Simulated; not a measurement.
# SbI3 bilayer (AB) in a perpendicular field

Wanted: the out-of-plane response of the SbI3 bilayer (AB). A positive field points along +c.

Program: an electronic-structure code. Level of theory: plane-wave DFT, PBEsol-D3(BJ), built-in PAW. Results are calculated unless marked as measured.

Report form: the programs' logs are mostly left out.

**1. The structure**

The cell holds 16 atoms: 12 I and 4 Sb. Its edges and angles: a = 6.907 Å, b = 6.907 Å, c = 50.199 Å, α = 90.0°, β = 90.0°, γ = 120.0°. Regions: layer 1: SbI3, 8 atoms (6 I and 2 Sb); layer 2: SbI3, 8 atoms (6 I and 2 Sb). Vacuum lies along c.

**2. Relaxation**

The starting cell is a guess, so the in-plane lattice and the atoms are relaxed first, with the slab cut off from its images along the normal.

input.yaml

```yaml
crystal:
  lattice:
    - [6.90675, 0.0, 0.0]
    - [-3.453375, 5.9814209576, 0.0]
    - [0.0, 0.0, 50.198955999]
  atoms:
    - { symbol: I, position: [0.64, 0.0, 0.4043908802] }
    - { symbol: I, position: [0.0, 0.64, 0.4043908802] }
    - { symbol: I, position: [0.36, 0.36, 0.4043908802] }
    - { symbol: Sb, position: [0.3333333333, 0.6666666667, 0.4357608353] }
    - { symbol: Sb, position: [0.6666666667, 0.3333333333, 0.4357608353] }
    - { symbol: I, position: [0.36, 0.0, 0.4671307905] }
    - { symbol: I, position: [0.0, 0.36, 0.4671307905] }
    - { symbol: I, position: [0.64, 0.64, 0.4671307905] }
    - { symbol: I, position: [0.3066666667, 0.3333333333, 0.5328692095] }
    - { symbol: I, position: [0.6666666667, 0.9733333333, 0.5328692095] }
    - { symbol: I, position: [0.0266666667, 0.6933333333, 0.5328692095] }
    - { symbol: Sb, position: [0.0, 0.0, 0.5642391647] }
    - { symbol: Sb, position: [0.3333333333, 0.6666666667, 0.5642391647] }
    - { symbol: I, position: [0.0266666667, 0.3333333333, 0.5956091198] }
    - { symbol: I, position: [0.6666666667, 0.6933333333, 0.5956091198] }
    - { symbol: I, position: [0.3066666667, 0.9733333333, 0.5956091198] }
  periodic: [true, true, false]
kpoints:
  mp_grid: { grid: [6, 6, 1] }
hamiltonian:
  xc: pbesol
  dispersion: d3bj
scf:
  occupations: { method: fermi_dirac, width: 0.05 }
  convergence: { dr2_threshold: 1.0e-09 }
relax:
  f_tol: 0.004
  max_steps: 90
  cell: {}
output:
  write_potential: true
  write_density: true
  volumetric_format: npy
```

Run with:

```
$ dft run input.yaml --threads 4 --pin off --max-ram 12288MiB --backend cpu --events-out ev --progress --plain --runs-dir out
```

Elapsed: 9.3 min, on 4 threads of Arm Neoverse V2, shared host; peak memory 7.6 GiB.

The steps of the relaxation:

```csv
step,energy less that of the first step (eV),largest force component (eV/Å),volume (Å³)
1,0.0000,2.7163,2073.83
2,-5.7099,0.7564,2143.73
3,-6.5639,0.2947,2212.78
4,-6.6401,0.1654,2271.12
5,-6.6679,0.0241,2264.18
6,-6.6686,0.0145,2264.84
7,-6.6687,0.0108,2264.77
8,-6.6688,0.0041,2264.96
9,-6.6688,0.0007,2265.10
10*,-6.6755,0.0007,2265.10
```

Relaxation steps marked * repeat the geometry before them on a plane-wave basis chosen anew for their cell, so energy and pressure can jump there.

Forces are held to the 6 operations that the run works with; a distortion that breaks them can't arise in this run.

```csv
cell as run,before,after,change
a (Å),6.907,7.218,+4.5 %
b (Å),6.907,7.218,+4.5 %
```

The atoms that moved most (Å, along periodic axes as changes of fractional coordinates times the final cell, across vacuum about the mean position):

```csv
atom,dx,dy,dz,length
I14,-0.209,0.008,0.265,0.338
I1,0.209,-0.008,-0.265,0.338
I3,-0.111,-0.177,-0.265,0.338
I16,0.111,0.177,0.265,0.338
I2,-0.097,0.185,-0.265,0.338
I15,0.097,-0.185,0.265,0.338
I10,-0.104,0.199,-0.123,0.257
I7,0.104,-0.199,0.123,0.257
```

Numbers from this step:

| Item | Value |
| --- | --- |
| gap on the k-mesh | 2.013 eV |

The lattice constant a goes from 6.907 to 7.218 Å.

**3. Atoms held, field 0, start network**

A sawtooth potential applies the field, turning back in the middle of the vacuum. With the dipole correction the typed value is the field outside the slab. The induced dipole is small, so the SCF threshold is tight.

The cell differs from the one that the last finished run ended in (c 50.199 → 28.130 Å).

input.yaml

```yaml
crystal:
  lattice:
    - [7.2182282821, 0.0, 0.0]
    - [-3.6091141411, 6.2511690626, 0.0]
    - [0.0, 0.0, 28.1298424488]
  atoms:
    - { symbol: I, position: [0.6682964864, -0.0012973855, 0.3199449132] }
    - { symbol: I, position: [0.0012973855, 0.6695938719, 0.3199449132] }
    - { symbol: I, position: [0.3304061281, 0.3317035136, 0.3199449132] }
    - { symbol: Sb, position: [0.3333333333, 0.6666666667, 0.3829065406] }
    - { symbol: Sb, position: [0.6666666667, 0.3333333333, 0.3830081022] }
    - { symbol: I, position: [0.3296065903, 0.0015104232, 0.445731617] }
    - { symbol: I, position: [-0.0015104232, 0.3280961671, 0.445731617] }
    - { symbol: I, position: [0.6719038329, 0.6703934097, 0.445731617] }
    - { symbol: I, position: [0.3370600764, 0.3318229102, 0.554268383] }
    - { symbol: I, position: [0.6681770898, 1.0052371662, 0.554268383] }
    - { symbol: I, position: [-0.0052371662, 0.6629399236, 0.554268383] }
    - { symbol: Sb, position: [0.0, 0.0, 0.6169918978] }
    - { symbol: Sb, position: [0.3333333333, 0.6666666667, 0.6170934594] }
    - { symbol: I, position: [-0.0016298198, 0.3346307188, 0.6800550868] }
    - { symbol: I, position: [0.6653692812, 0.6637394614, 0.6800550868] }
    - { symbol: I, position: [0.3362605386, 1.0016298198, 0.6800550868] }
kpoints:
  mp_grid: { grid: [12, 12, 1] }
  band_path:
    path: [[0, 0, 0], [0.5, 0, 0], [0.33333333, 0.33333333, 0], [0, 0, 0]]
    npoints: 16
hamiltonian:
  xc: pbesol
  dispersion: d3bj
scf:
  occupations: { method: fermi_dirac, width: 0.05 }
  convergence: { dr2_threshold: 1.0e-10 }
efield:
  axis: 3
  dipole_correction: true
  ramp_position: 0.97
  ramp_width: 0.06
  amplitude: 0
output:
  dos: { projected: true, e_range: [-6, 5] }
  bader: true
  write_potential: true
  write_density: true
  volumetric_format: npy
  elf: true
```

Run time: 9.4 min. Hardware: 4 threads; peak memory 8.9 GiB; 37 min of CPU time.

Numbers from this step:

```
gap on the k-mesh                  : 2.010 eV
dipole along the normal            : -6.27e-7 e·Å
gap along the path                 : 2.006 eV
smallest direct gap along the path : 2.026 eV
ionisation energy, upper face      : 5.855 eV
electron affinity, upper face      : 3.850 eV
gap, the smaller of path and mesh  : 2.006 eV
```

Running mean over a fixed 2.8 Å (it still follows the layers) of the planar mean; the ramp of the sawtooth is left out. Table of electron's electrostatic potential energy less the Fermi level by z:

```csv
z (Å),electron's electrostatic potential energy less the Fermi level (eV)
4,4.81
5,4.81
6,4.76
7,3.85
8,1.54
9,-0.865
10,-2.05
11,-2.19
12,-1.90
13,-0.0477
14,0.725
15,0.183
16,-1.73
17,-2.15
18,-2.06
19,-1.14
20,1.20
21,3.56
22,4.73
23,4.81
24,4.81
25,4.81
```

The density of states has structure finer than the step of the table below, so its rows give means over 0.25 eV, whole bins alone (the curve runs from -6 to 2.96 eV). Peaks (eV: height): -2.880: 46.0, -2.500: 39.9, -2.420: 37.9, -2.310: 36.8, -2.200: 36.9, -1.780: 32.6, -1.590: 35.4.

Density of states against energy, zero at the Fermi level of the run, which the smearing sets inside the gap; means over each step:

energy (eV), density of states (states/eV a cell) and a bar:
```
    -5.75        0.0 
    -5.50        3.4 ####
    -5.25       12.1 ##############
    -5.00       16.6 ###################
    -4.75       11.7 ##############
    -4.50       11.3 #############
    -4.25       13.1 ###############
    -4.00       14.7 #################
    -3.75       10.4 ############
    -3.50       11.7 ##############
    -3.25       13.3 ################
    -3.00       16.0 ###################
    -2.75       17.4 ####################
    -2.50       24.4 #############################
    -2.25       25.7 ##############################
    -2.00       25.1 #############################
    -1.75       23.7 ############################
    -1.50       14.3 #################
    -1.25       16.5 ###################
    -1.00        3.8 ####
    -0.75        0.0 
    -0.50        0.0 
    -0.25        0.0 
     0.00        0.0 
     0.25        0.0 
     0.50        0.0 
     0.75        0.0 
     1.00        4.3 #####
     1.25       20.7 ########################
     1.50       17.2 ####################
     1.75       21.0 #########################
     2.00       13.2 ###############
     2.25       14.9 #################
     2.50        1.3 ##
     2.75        0.0
```

Projected DOS per atom over height of the atomic layer and energy from the Fermi level. Layers: I3 Sb2 I3 I3 Sb2 I3 from below.

Values in states/eV, 22 rows by 6 columns, each cell a mean:
```
0.00 0.00 0.00 0.00 0.00 0.00
0.25 0.98 0.31 0.31 0.98 0.25
0.59 2.22 0.63 0.63 2.22 0.59
0.66 2.61 0.63 0.63 2.61 0.66
0.48 2.16 0.40 0.40 2.16 0.48
0.00 0.00 0.00 0.00 0.00 0.00
0.00 0.00 0.00 0.00 0.00 0.00
0.00 0.00 0.00 0.00 0.00 0.00
0.00 0.00 0.00 0.00 0.00 0.00
0.12 0.07 0.15 0.15 0.07 0.12
1.01 0.51 1.10 1.10 0.51 1.01
1.64 0.19 1.83 1.83 0.19 1.64
2.39 0.18 1.87 1.87 0.18 2.39
1.98 0.16 1.80 1.80 0.16 1.98
1.31 0.17 1.06 1.06 0.17 1.31
1.03 0.21 1.08 1.08 0.21 1.03
0.53 0.68 0.58 0.58 0.68 0.53
0.86 1.14 0.90 0.90 1.14 0.86
0.54 0.92 0.71 0.71 0.92 0.54
0.75 1.40 0.89 0.89 1.40 0.75
0.31 0.61 0.46 0.46 0.61 0.31
0.00 0.00 0.00 0.00 0.00 0.00
```
Columns: height of the atomic layer (Å) from 9 to 19.1 (not evenly spaced); rows upwards: energy from the Fermi level (eV) from -5.96 to 2.95.

The electronic bands at the labelled points (eV, zero at the Fermi level of the run, which the smearing sets inside the gap):

```csv
point,band 129,band 130,band 131,band 132,band 133,band 134,band 135,band 136
Γ,-1.62,-1.46,-1.38,-1.06,0.96,1.01,1.22,1.22
halfway,-1.42,-1.29,-1.10,-1.07,1.11,1.20,1.24,1.43
M,-1.64,-1.35,-1.15,-1.14,1.13,1.23,1.30,1.60
halfway,-1.61,-1.46,-1.32,-1.25,1.20,1.28,1.36,1.48
K,-1.58,-1.50,-1.50,-1.37,1.20,1.28,1.28,1.51
halfway,-1.40,-1.29,-1.21,-1.10,1.06,1.27,1.31,1.40
Γ,-1.62,-1.46,-1.38,-1.06,0.96,1.01,1.22,1.22
```

Electrostatic potential energy in the ca plane at fractional y = 0.663, with atoms of I and Sb within 0.2 Å of it. With pseudopotentials it is smooth inside the atoms' cores, unlike the true potential.

Ten even steps from '0' (-25 eV) to '9' (6 eV), each cell a mean:
```
99999999999999998338952799999999998428962689
99999999999999998622325899999999998622324799
99999999999999999864458999998888999864457899
99999999999999999988889999975335899988889999
99999999999999999999999999842432589999999999
99999999999999999999999999725994389999999999
99999999999999999999999999725994389999999999
99999999999999999999999998742442589999999999
99999999999999999999999888864335899999999888
99999999999999999999988655677778999999998654
99999999999999999999985200158899999999986200
99999999999999999999872000027899999999973000
99999999999999999999871000016899999999872000
99999999999999999999873000027899999999973000
99999999999999999999886200258999999999886300
99999999999999999987777655688999999987777755
99999999999999999742236888899999999853236788
99999999999999998425623789999999998524623789
99999999999999998349962699999999998439972689
```
Columns run along c (16.0 Å, from fractional 0.07 to 0.64 of the cell; values clipped at the 3rd and 97th percentile), rows up along a (7.2 Å). Atoms in or near the plane, at fractional coordinates: I at (0.32, 0.00), Sb at (0.38, 0.33), I at (0.45, 0.67), I at (0.55, 0.99), Sb at (0.62, 0.33).

Valence density in the ca plane at fractional y = 0.663, with atoms of I and Sb within 0.2 Å of it. It is the smooth field of the valence electrons, not physical close to the nuclei.

Values in e/Å³, 10 rows by 16 columns, each cell a mean:
```
 6  2  0  0  0  0  1  7  0  0  0  0  0  0  0  0
 0  0  0  0  0  0  0  0  0  0  0  0  0  0  0  0
 0  0  0  2  5  0  0  0  0  0  4  2  0  0  0  0
 0  0  0  3  9  0  0  0  0  0  8  5  0  0  0  0
 0  0  0  1  1  0  0  0  0  0  1  1  0  0  0  0
 0  0  2  0  0  0  0  0  1  1  0  0  0  0  0  0
 0  1 12  1  0  0  0  0  5  8  0  0  0  0  0  0
 0  0  2  0  0  0  0  0  1  2  0  0  0  0  0  0
 1  0  0  0  0  0  0  1  0  0  0  0  0  0  0  0
 9  2  0  0  0  0  2  9  0  0  0  0  0  0  0  0
```
Columns run along c (16.0 Å, from fractional 0.30 to 0.87 of the cell), rows up along a (7.2 Å). Atoms in or near the plane, at fractional coordinates: I at (0.32, 0.00), Sb at (0.38, 0.33), I at (0.45, 0.67), I at (0.55, 0.99), Sb at (0.62, 0.33), I at (0.68, 0.67).

ELF in the ca plane at fractional y = 0.663, with atoms of I and Sb within 0.2 Å of it. It is the smooth field of the valence electrons, not physical close to the nuclei.

Values, 10 rows by 16 columns, each cell a mean:
```
0.00 0.00 0.00 0.00 0.08 0.54 0.65 0.42 0.60 0.09 0.14 0.09 0.47 0.50 0.52 0.41
0.00 0.00 0.00 0.00 0.02 0.27 0.64 0.67 0.38 0.25 0.65 0.56 0.23 0.64 0.65 0.20
0.00 0.00 0.00 0.00 0.00 0.02 0.13 0.19 0.07 0.51 0.48 0.58 0.32 0.16 0.17 0.15
0.00 0.00 0.00 0.00 0.00 0.00 0.02 0.03 0.05 0.52 0.39 0.52 0.41 0.02 0.03 0.17
0.00 0.00 0.00 0.00 0.00 0.01 0.03 0.07 0.17 0.42 0.62 0.69 0.23 0.04 0.09 0.24
0.00 0.00 0.00 0.00 0.00 0.01 0.03 0.14 0.32 0.32 0.38 0.32 0.04 0.05 0.24 0.29
0.00 0.00 0.00 0.00 0.00 0.00 0.02 0.17 0.19 0.12 0.24 0.03 0.01 0.04 0.30 0.05
0.00 0.00 0.00 0.00 0.00 0.07 0.28 0.35 0.33 0.29 0.20 0.04 0.06 0.29 0.36 0.27
0.00 0.00 0.00 0.00 0.05 0.42 0.72 0.63 0.48 0.23 0.09 0.04 0.33 0.68 0.61 0.36
0.00 0.00 0.00 0.00 0.10 0.60 0.63 0.35 0.58 0.09 0.03 0.03 0.53 0.47 0.46 0.41
```
Columns run along c (16.0 Å, from fractional 0.07 to 0.64 of the cell), rows up along a (7.2 Å). Atoms in or near the plane, at fractional coordinates: I at (0.32, 0.00), Sb at (0.38, 0.33), I at (0.45, 0.67), I at (0.55, 0.99), Sb at (0.62, 0.33).

The gap is 2.01 eV, with the valence edge 5.86 eV and the conduction edge 3.85 eV under the upper vacuum level. Spin-orbit coupling, left out in this run, matters for the bands of elements this heavy.

**4. Single point, field 0.05 V/Å**

input.yaml: that of step 3 with these lines changed.

```diff
@@ -38,6 +38,4 @@
   ramp_width: 0.06
-  amplitude: 0
+  amplitude: 0.05
 output:
-  dos: { projected: true, e_range: [-6, 5] }
-  bader: true
   write_potential: true
@@ -45,2 +43 @@
   volumetric_format: npy
-  elf: true
```

Elapsed: 9 min, on 4 threads; peak memory 7.4 GiB.

The dipole is 0.143 e·Å, and the gap 1.996 eV.

**5. Atoms held, field -0.05 V/Å**

input.yaml: that of step 4 with these lines changed.

```diff
@@ -38,3 +38,3 @@
   ramp_width: 0.06
-  amplitude: 0.05
+  amplitude: -0.05
 output:
```

Elapsed: 9.2 min, on 4 threads; peak memory 7.4 GiB; 37 min of CPU time.

The dipole is -0.143 e·Å, and the gap 1.996 eV.

**6. Atoms held, field 0.1 V/Å**

input.yaml: that of step 5 with these lines changed.

```diff
@@ -36,5 +36,5 @@
   dipole_correction: true
-  ramp_position: 0.97
-  ramp_width: 0.06
-  amplitude: -0.05
+  ramp_position: 0.9677
+  ramp_width: 0.0647
+  amplitude: 0.1
 output:
```

Elapsed: 9.4 min, on 4 threads; peak memory 7.4 GiB; 38 min of CPU time.

The dipole is 0.287 e·Å, and the gap 1.975 eV.

**7. Single point, field 0.2 V/Å**

input.yaml: that of step 6 with these lines changed.

```diff
@@ -38,3 +38,3 @@
   ramp_width: 0.0647
-  amplitude: 0.1
+  amplitude: 0.2
 output:
```

The job ended after 9.4 min (4 threads; peak memory 7.4 GiB).

The dipole is 0.574 e·Å, and the gap 1.912 eV.

**8. Single point, field 0.3 V/Å**

input.yaml: that of step 7 with these lines changed.

```diff
@@ -36,6 +36,8 @@
   dipole_correction: true
-  ramp_position: 0.9677
-  ramp_width: 0.0647
-  amplitude: 0.2
+  ramp_position: 0.9651
+  ramp_width: 0.0698
+  amplitude: 0.3
 output:
+  dos: { projected: true, e_range: [-6, 5] }
+  bader: true
   write_potential: true
@@ -43 +45,2 @@
   volumetric_format: npy
+  elf: true
```

Run time: 10 min. Hardware: 4 threads; peak memory 8.9 GiB.

The dipole is 0.861 e·Å, and the gap 1.835 eV.

**9. Response, atoms held**

This step: plane-wave DFT, PBEsol-D3(BJ), built-in PAW; response to a field along the normal, atoms held.

The dipoles give the slope, and the difference of two potentials shows where the field is screened.

Numbers from this step:

* equivalent conductor thickness p/(ε₀AE): 11.50 Å
* distance between the outer atoms: 10.13 Å

The dipole of the cell by applied field:

```csv
applied field (V/Å),dipole of the cell (e·Å)
-0.050,-0.143
0.000,0
0.050,0.143
0.100,0.287
0.200,0.574
0.300,0.861
```

Local field over the applied field, running mean. From the potentials at -0.05 and 0.05 V/Å; running mean over 2.5 Å. The local field over applied field by z:

```csv
z (Å),local field over applied field
4.5,0.999
5.0,0.996
5.5,0.986
6.0,0.961
6.5,0.899
7.0,0.781
7.5,0.621
8.0,0.443
8.5,0.274
9.0,0.144
9.5,0.0770
10.0,0.0557
10.5,0.0501
11.0,0.0496
11.5,0.0531
12.0,0.0663
12.5,0.107
13.0,0.175
13.5,0.232
14.0,0.256
14.5,0.242
15.0,0.192
15.5,0.123
16.0,0.0734
16.5,0.0552
17.0,0.0501
17.5,0.0495
18.0,0.0533
18.5,0.0690
19.0,0.120
19.5,0.235
20.0,0.398
20.5,0.576
21.0,0.742
21.5,0.874
22.0,0.949
22.5,0.982
23.0,0.994
23.5,0.998
24.0,0.999
```

(Part 1 of 2 ends here.)

[Logs are printed without paths, hosts, clocks, repeated set-up lines and the standing remarks that a program may print on its own settings, such as how far it seeks lower states.]

[Hosts, paths, dates, database ids (printed as entryN), source tags and the programs' standing remarks are cut or masked in the printed files.]

[Maps of the electrostatic potential energy from the program leave out the sawtooth potential of an applied field or a dipole correction, so their vacuum need not be flat; planar profiles and work functions include it.]

[The density of states shown here was stored with 400 of the rows of the run's finer table, so its peaks can read low, often by over a quarter, or be missed, and its means over a window can be off by a tenth or more.]
